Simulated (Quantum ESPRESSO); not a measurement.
# Carriers in GaAs (2H polytype, cell built by hand), part 3 of 7

Aim: where do the bands of GaAs (2H polytype, cell built by hand) have their extrema, how heavy are electrons and holes, and what Seebeck coefficient follows?

Quantum ESPRESSO 7.5; DFT PBEsol, scalar-relativistic, plane waves, GBRV ultrasoft pseudopotentials.

So far, gap on the ground-state mesh (eV): step 2 (a first look on a coarse mesh) 0.483; step 3 (relaxation) 0.449. The relaxed cell has a = 3.986, c = 6.571 Å (conventional setting).

**4. Ground state**

The self-consistent density of the unstrained cell, on which its band runs build.

scf.in reads:

```
 &control
    calculation='scf',
    prefix='x',
    outdir='./tmp',
    pseudo_dir='./pseudo',
    tprnfor=.true.,
    tstress=.true.,
 /
 &system
    ibrav=0,
    nat=4,
    ntyp=2,
    ecutwfc=45.0,
    ecutrho=270.0,
    occupations='fixed',
    nbnd=26,
 /
 &electrons
    conv_thr=1.0d-12,
    mixing_beta=0.7,
    electron_maxstep=100,
 /
ATOMIC_SPECIES
 Ga     69.7230  Ga.upf
 As     74.9216  As.upf
CELL_PARAMETERS angstrom
     3.986216431    0.000000000    0.000000000
    -1.993108216    3.452164694    0.000000000
     0.000000000    0.000000000    6.570643311
ATOMIC_POSITIONS crystal
 Ga     0.333333333   0.666666667   0.000518689
 Ga     0.666666667   0.333333333   0.500518689
 As     0.333333333   0.666666667   0.374481311
 As     0.666666667   0.333333333   0.874481311
K_POINTS automatic
 9 9 6 0 0 0
```

The run is started by

```console
$ OMP_NUM_THREADS=1 mpirun -n 4 pw.x -nk 4 -in scf.in > scf.out
```

Log:

```text
[banner, memory and clock lines left out]
Program PWSCF v.7.5

     Message from routine setup:
     using ibrav=0 with symmetry is DISCOURAGED, use correct ibrav instead

     G-vector sticks info

     bravais-lattice index     =            0
     lattice parameter (alat)  =       7.5329  a.u.
     unit-cell volume          =     610.1785 (a.u.)^3
     number of atoms/cell      =            4
     number of atomic types    =            2
     number of electrons       =        48.00
     number of Kohn-Sham states=           26
     kinetic-energy cutoff     =      45.0000  Ry
     charge density cutoff     =     270.0000  Ry
     scf convergence threshold =      1.0E-12
     mixing beta               =       0.7000
     number of iterations used =            8  plain     mixing
     Exchange-correlation= SLA  PW   PSX  PSC
                           (   1   4  10   8   0   0   0)

     celldm(1)=   7.532857  celldm(2)=   0.000000  celldm(3)=   0.000000
     celldm(4)=   0.000000  celldm(5)=   0.000000  celldm(6)=   0.000000

     crystal axes: (cart. coord. in units of alat)
               a(1) = (   1.000000   0.000000   0.000000 )
               a(2) = (  -0.500000   0.866025   0.000000 )
               a(3) = (   0.000000   0.000000   1.648341 )

     reciprocal axes: (cart. coord. in units 2 pi/alat)
               b(1) = (  1.000000  0.577350 -0.000000 )
               b(2) = (  0.000000  1.154701  0.000000 )
               b(3) = (  0.000000 -0.000000  0.606671 )

     PseudoPot. # 1 for Ga read from file:
     ./pseudo/Ga.upf
     Pseudo is Ultrasoft + core correction, Zval = 19.0
     Using radial grid of  871 points,  6 beta functions with:
                l(1) =   0
                l(2) =   0
                l(3) =   1
                l(4) =   1
                l(5) =   2
                l(6) =   2
     Q(r) pseudized with  8 coefficients,  rinner =    1.250   1.250   1.250
                                                       1.250   1.250

     PseudoPot. # 2 for As read from file:
     ./pseudo/As.upf
     Pseudo is Ultrasoft + core correction, Zval =  5.0
     Using radial grid of  875 points,  6 beta functions with:
                l(1) =   0
                l(2) =   0
                l(3) =   1
                l(4) =   1
                l(5) =   2
                l(6) =   2
     Q(r) pseudized with  8 coefficients,  rinner =    1.300   1.300   1.300
                                                       1.300   1.300

     atomic species   valence    mass     pseudopotential
     Ga               19.00    69.72300     Ga( 1.00)
     As                5.00    74.92160     As( 1.00)

     12 Sym. Ops. (no inversion) found ( 6 have fractional translation)

   Cartesian axes

     site n.     atom                  positions (alat units)
         1        Ga     tau(   1) = (  -0.0000000   0.5773503   0.0008550  )
         2        Ga     tau(   2) = (   0.5000000   0.2886751   0.8250254  )
         3        As     tau(   3) = (  -0.0000000   0.5773503   0.6172728  )
         4        As     tau(   4) = (   0.5000000   0.2886751   1.4414433  )

     number of k points=    48
                       cart. coord. in units 2pi/alat
        k(    1) = (   0.0000000   0.0000000   0.0000000), wk =   0.0041152
        k(    2) = (   0.0000000   0.0000000   0.1011118), wk =   0.0082305
        k(    3) = (   0.0000000   0.0000000   0.2022235), wk =   0.0082305
        k(    4) = (   0.0000000   0.0000000  -0.3033353), wk =   0.0041152
        k(    5) = (   0.0000000   0.1283001   0.0000000), wk =   0.0246914
        k(    6) = (   0.0000000   0.1283001   0.1011118), wk =   0.0493827
        k(    7) = (   0.0000000   0.1283001   0.2022235), wk =   0.0493827
        k(    8) = (   0.0000000   0.1283001  -0.3033353), wk =   0.0246914
        k(    9) = (   0.0000000   0.2566001   0.0000000), wk =   0.0246914
        k(   10) = (   0.0000000   0.2566001   0.1011118), wk =   0.0493827
        k(   11) = (   0.0000000   0.2566001   0.2022235), wk =   0.0493827
        k(   12) = (   0.0000000   0.2566001  -0.3033353), wk =   0.0246914
        k(   13) = (   0.0000000   0.3849002   0.0000000), wk =   0.0246914
        k(   14) = (   0.0000000   0.3849002   0.1011118), wk =   0.0493827
        k(   15) = (   0.0000000   0.3849002   0.2022235), wk =   0.0493827
        k(   16) = (   0.0000000   0.3849002  -0.3033353), wk =   0.0246914
[...]
k(   41) = (   0.2222222   0.5132002   0.0000000), wk =   0.0493827
        k(   42) = (   0.2222222   0.5132002   0.1011118), wk =   0.0987654
        k(   43) = (   0.2222222   0.5132002   0.2022235), wk =   0.0987654
        k(   44) = (   0.2222222   0.5132002  -0.3033353), wk =   0.0493827
        k(   45) = (   0.3333333   0.5773503   0.0000000), wk =   0.0082305
        k(   46) = (   0.3333333   0.5773503   0.1011118), wk =   0.0164609
        k(   47) = (   0.3333333   0.5773503   0.2022235), wk =   0.0164609
        k(   48) = (   0.3333333   0.5773503  -0.3033353), wk =   0.0082305

     Dense  grid:    45665 G-vectors     FFT dimensions: (  40,  40,  72)

     Smooth grid:    24803 G-vectors     FFT dimensions: (  36,  36,  54)

     Initial potential from superposition of free atoms

     starting charge      45.9995, renormalised to      48.0000
     Starting wfcs are   32 randomized atomic wfcs

     per-process dynamical memory:    66.0 Mb

     Self-consistent Calculation

     iteration #  1     ecut=    45.00 Ry     beta= 0.70
     Davidson diagonalization with overlap
     ethr =  1.00E-02,  avg # of iterations =  3.1

     total energy              =    -901.65546351 Ry
     estimated scf accuracy    <      12.92577382 Ry

     iteration #  2     ecut=    45.00 Ry     beta= 0.70
     Davidson diagonalization with overlap
     ethr =  1.00E-02,  avg # of iterations =  3.0

     total energy              =    -908.64665374 Ry
     estimated scf accuracy    <      12.45235799 Ry

     iteration #  3     ecut=    45.00 Ry     beta= 0.70
     Davidson diagonalization with overlap
     ethr =  1.00E-02,  avg # of iterations =  2.3

     total energy              =    -910.01194000 Ry
     estimated scf accuracy    <       0.79049331 Ry

     iteration #  4     ecut=    45.00 Ry     beta= 0.70
     Davidson diagonalization with overlap
     ethr =  1.65E-03,  avg # of iterations =  2.4

     total energy              =    -910.00527347 Ry
     estimated scf accuracy    <       0.15594652 Ry

     iteration #  5     ecut=    45.00 Ry     beta= 0.70
     Davidson diagonalization with overlap
     ethr =  3.25E-04,  avg # of iterations =  2.8

[...]
ethr =  7.69E-10,  avg # of iterations =  6.5

     total energy              =    -910.03948851 Ry
     estimated scf accuracy    <       0.00000020 Ry

     iteration # 11     ecut=    45.00 Ry     beta= 0.70
     Davidson diagonalization with overlap
     ethr =  4.10E-10,  avg # of iterations =  2.3

     total energy              =    -910.03948857 Ry
     estimated scf accuracy    <       0.00000005 Ry

     iteration # 12     ecut=    45.00 Ry     beta= 0.70
     Davidson diagonalization with overlap
     ethr =  1.05E-10,  avg # of iterations =  2.0

     total energy              =    -910.03948858 Ry
     estimated scf accuracy    <          6.9E-10 Ry

     iteration # 13     ecut=    45.00 Ry     beta= 0.70
     Davidson diagonalization with overlap
     ethr =  1.43E-12,  avg # of iterations =  4.9

     total energy              =    -910.03948858 Ry
     estimated scf accuracy    <          5.9E-11 Ry

     iteration # 14     ecut=    45.00 Ry     beta= 0.70
     Davidson diagonalization with overlap
     ethr =  1.24E-13,  avg # of iterations =  4.4

     total energy              =    -910.03948858 Ry
     estimated scf accuracy    <          6.4E-11 Ry

     iteration # 15     ecut=    45.00 Ry     beta= 0.70
     Davidson diagonalization with overlap
     ethr =  1.24E-13,  avg # of iterations =  2.1

     End of self-consistent calculation

          k = 0.0000 0.0000 0.0000 (  3039 PWs)   bands (ev):

   -86.9859 -86.9852 -86.9844 -86.9844 -86.9839 -86.9839  -7.6783  -7.5963
    -7.5931  -7.5931  -7.5804  -7.5804  -7.5226  -7.5226  -7.5094  -7.5094
    -5.6144  -3.8501   0.4587   5.9800   5.9800   7.0582   7.2471   7.2471
     7.6967   7.8886

          k = 0.0000 0.0000 0.1011 (  3087 PWs)   bands (ev):

   -86.9862 -86.9857 -86.9845 -86.9845 -86.9843 -86.9843  -7.6733  -7.6024
    -7.5924  -7.5924  -7.5815  -7.5815  -7.5215  -7.5215  -7.5101  -7.5101
    -5.5329  -4.0410   0.8090   5.8378   6.0464   6.0464   7.1334   7.1334
     7.9771   8.6742

          k = 0.0000 0.0000 0.2022 (  3086 PWs)   bands (ev):

   -86.9861 -86.9857 -86.9846 -86.9846 -86.9842 -86.9842  -7.6594  -7.6187
    -7.5905  -7.5905  -7.5841  -7.5841  -7.5188  -7.5188  -7.5122  -7.5122
    -5.2952  -4.4684   1.7095   4.3456   6.2369   6.2369   6.8537   6.8537
     8.2362   8.9970

          k = 0.0000 0.0000-0.3033 (  3050 PWs)   bands (ev):

   -86.9857 -86.9857 -86.9842 -86.9842 -86.9842 -86.9842  -7.6396  -7.6396
    -7.5875  -7.5875  -7.5875  -7.5875  -7.5153  -7.5153  -7.5153  -7.5153
    -4.9238  -4.9238   2.9355   2.9355   6.5243   6.5243   6.5243   6.5243
     8.6311   8.6311

          k = 0.0000 0.1283 0.0000 (  3098 PWs)   bands (ev):

   -86.9861 -86.9857 -86.9847 -86.9846 -86.9846 -86.9842  -7.6821  -7.6050
    -7.5932  -7.5902  -7.5768  -7.5767  -7.5240  -7.5225  -7.5114  -7.5086
    -5.4836  -3.7499   0.5222   4.8991   5.7249   5.7662   6.8919   7.0722
     8.7271   8.8885

          k = 0.0000 0.1283 0.1011 (  3092 PWs)   bands (ev):

   -86.9861 -86.9855 -86.9846 -86.9846 -86.9845 -86.9843  -7.6775  -7.6118
[...]
8.8512   9.2487

          k = 0.0000 0.1283 0.2022 (  3091 PWs)   bands (ev):

[...]
9.0923   9.6852

          k = 0.0000 0.1283-0.3033 (  3076 PWs)   bands (ev):

[...]
9.4406   9.4406

          k = 0.0000 0.2566 0.0000 (  3116 PWs)   bands (ev):

[...]
8.9631   9.4942

          k = 0.0000 0.2566 0.1011 (  3097 PWs)   bands (ev):

[...]
8.7780   9.6346

          k = 0.0000 0.2566 0.2022 (  3096 PWs)   bands (ev):

[...]
8.9213   9.8043

          k = 0.0000 0.2566-0.3033 (  3096 PWs)   bands (ev):

[...]
9.4083   9.4083

          k = 0.0000 0.3849 0.0000 (  3116 PWs)   bands (ev):

[...]
8.6854   9.5907

          k = 0.0000 0.3849 0.1011 (  3110 PWs)   bands (ev):

[...]
8.5561   9.3033

          k = 0.0000 0.3849 0.2022 (  3113 PWs)   bands (ev):

[...]
k = 0.0000 0.3849-0.3033 (  3100 PWs)   bands (ev):

[...]
k = 0.0000 0.5132 0.0000 (  3102 PWs)   bands (ev):

[...]
k = 0.0000 0.5132 0.1011 (  3119 PWs)   bands (ev):

[...]
k = 0.0000 0.5132 0.2022 (  3116 PWs)   bands (ev):

[...]
k = 0.0000 0.5132-0.3033 (  3124 PWs)   bands (ev):

[...]
k = 0.1111 0.1925 0.0000 (  3128 PWs)   bands (ev):

[...]
k = 0.1111 0.1925-0.3033 (  3096 PWs)   bands (ev):

[...]
k = 0.1111 0.3208-0.3033 (  3114 PWs)   bands (ev):

[...]
k = 0.1111 0.4491-0.3033 (  3120 PWs)   bands (ev):

[...]
k = 0.1111 0.5774-0.3033 (  3132 PWs)   bands (ev):

[...]
k = 0.2222 0.3849 0.1011 (  3114 PWs)   bands (ev):

[...]
k = 0.2222 0.3849 0.2022 (  3121 PWs)   bands (ev):

[...]
k = 0.2222 0.3849-0.3033 (  3126 PWs)   bands (ev):

[...]
k = 0.2222 0.5132 0.0000 (  3110 PWs)   bands (ev):

[...]
9.6614  11.0612

          k = 0.2222 0.5132 0.1011 (  3120 PWs)   bands (ev):

[...]
9.9034  10.5156

          k = 0.2222 0.5132 0.2022 (  3117 PWs)   bands (ev):

[...]
9.3109  10.1832

          k = 0.2222 0.5132-0.3033 (  3114 PWs)   bands (ev):

[...]
9.2531   9.2531

          k = 0.3333 0.5774 0.0000 (  3108 PWs)   bands (ev):

[...]
9.3333  11.9697

          k = 0.3333 0.5774 0.1011 (  3093 PWs)   bands (ev):

[...]
-7.5786  -7.5592  -7.5592  -7.5556  -7.5228  -7.5208  -7.5208  -7.5110
    -3.2789  -3.2789   0.7760   0.7760   2.7101   4.1916   4.4251   4.4251
     9.6857  11.1242

          k = 0.3333 0.5774 0.2022 (  3123 PWs)   bands (ev):

   -86.9858 -86.9858 -86.9850 -86.9848 -86.9848 -86.9847  -7.6926  -7.6926
    -7.5725  -7.5617  -7.5617  -7.5590  -7.5217  -7.5191  -7.5191  -7.5152
    -3.2539  -3.2539   0.5514   0.5514   2.9504   3.7768   5.0820   5.0820
     9.8441   9.8441

          k = 0.3333 0.5774-0.3033 (  3120 PWs)   bands (ev):

   -86.9859 -86.9859 -86.9848 -86.9848 -86.9848 -86.9848  -7.6919  -7.6919
    -7.5650  -7.5650  -7.5629  -7.5629  -7.5192  -7.5192  -7.5183  -7.5183
    -3.2410  -3.2410   0.4517   0.4517   3.3243   3.3243   5.4761   5.4761
     9.2331   9.2331

     highest occupied, lowest unoccupied level (ev):     7.2471    7.6967

!    total energy              =    -910.03948858 Ry
     estimated scf accuracy    <          1.8E-13 Ry

     The total energy is the sum of the following terms:
     one-electron contribution =    -814.86136496 Ry
     hartree contribution      =     422.90762266 Ry
     xc contribution           =    -158.61855114 Ry
     ewald contribution        =    -359.46719513 Ry

     convergence has been achieved in  15 iterations

     Forces acting on atoms (cartesian axes, Ry/au):

     atom    1 type  1   force =     0.00000000    0.00000000   -0.00000725
     atom    2 type  1   force =     0.00000000    0.00000000   -0.00000725
     atom    3 type  2   force =    -0.00000000    0.00000000    0.00000725
     atom    4 type  2   force =    -0.00000000    0.00000000    0.00000725

     Total force =     0.000015     Total SCF correction =     0.000000

     Computing stress (Cartesian axis) and pressure

          total   stress  (Ry/bohr**3)                   (kbar)     P=       -0.01
  -0.00000055  -0.00000000   0.00000000           -0.08       -0.00        0.00
  -0.00000000  -0.00000055   0.00000000           -0.00       -0.08        0.00
   0.00000000   0.00000000   0.00000089            0.00        0.00        0.13

     XML data file, charge density, pseudopotentials, collected wavefunctions
```

Elapsed: 33 s, on 4 MPI ranks of Intel Xeon at 2.70GHz, shared host; peak memory 0.13 GiB; 2.2 min of CPU time.

This step gave:

| Item | Value |
| --- | --- |
| pressure | -1.00e-3 GPa |
| gap on the ground-state mesh | 0.4496 eV |

At this level the gap is 0.45 eV on the k-mesh of the self-consistent run, which can miss the band edges.

[end of part 3 of 7]

[Launcher and loader lines and one remark on files are left out of these logs.]

[Logs are printed without paths, hosts, clocks, repeated set-up lines and the standing remarks that a program may print on its own settings, such as how far it seeks lower states.]

[Hosts, paths, dates, database ids (printed as entryN), source tags and the programs' standing remarks are cut or masked in the printed files.]
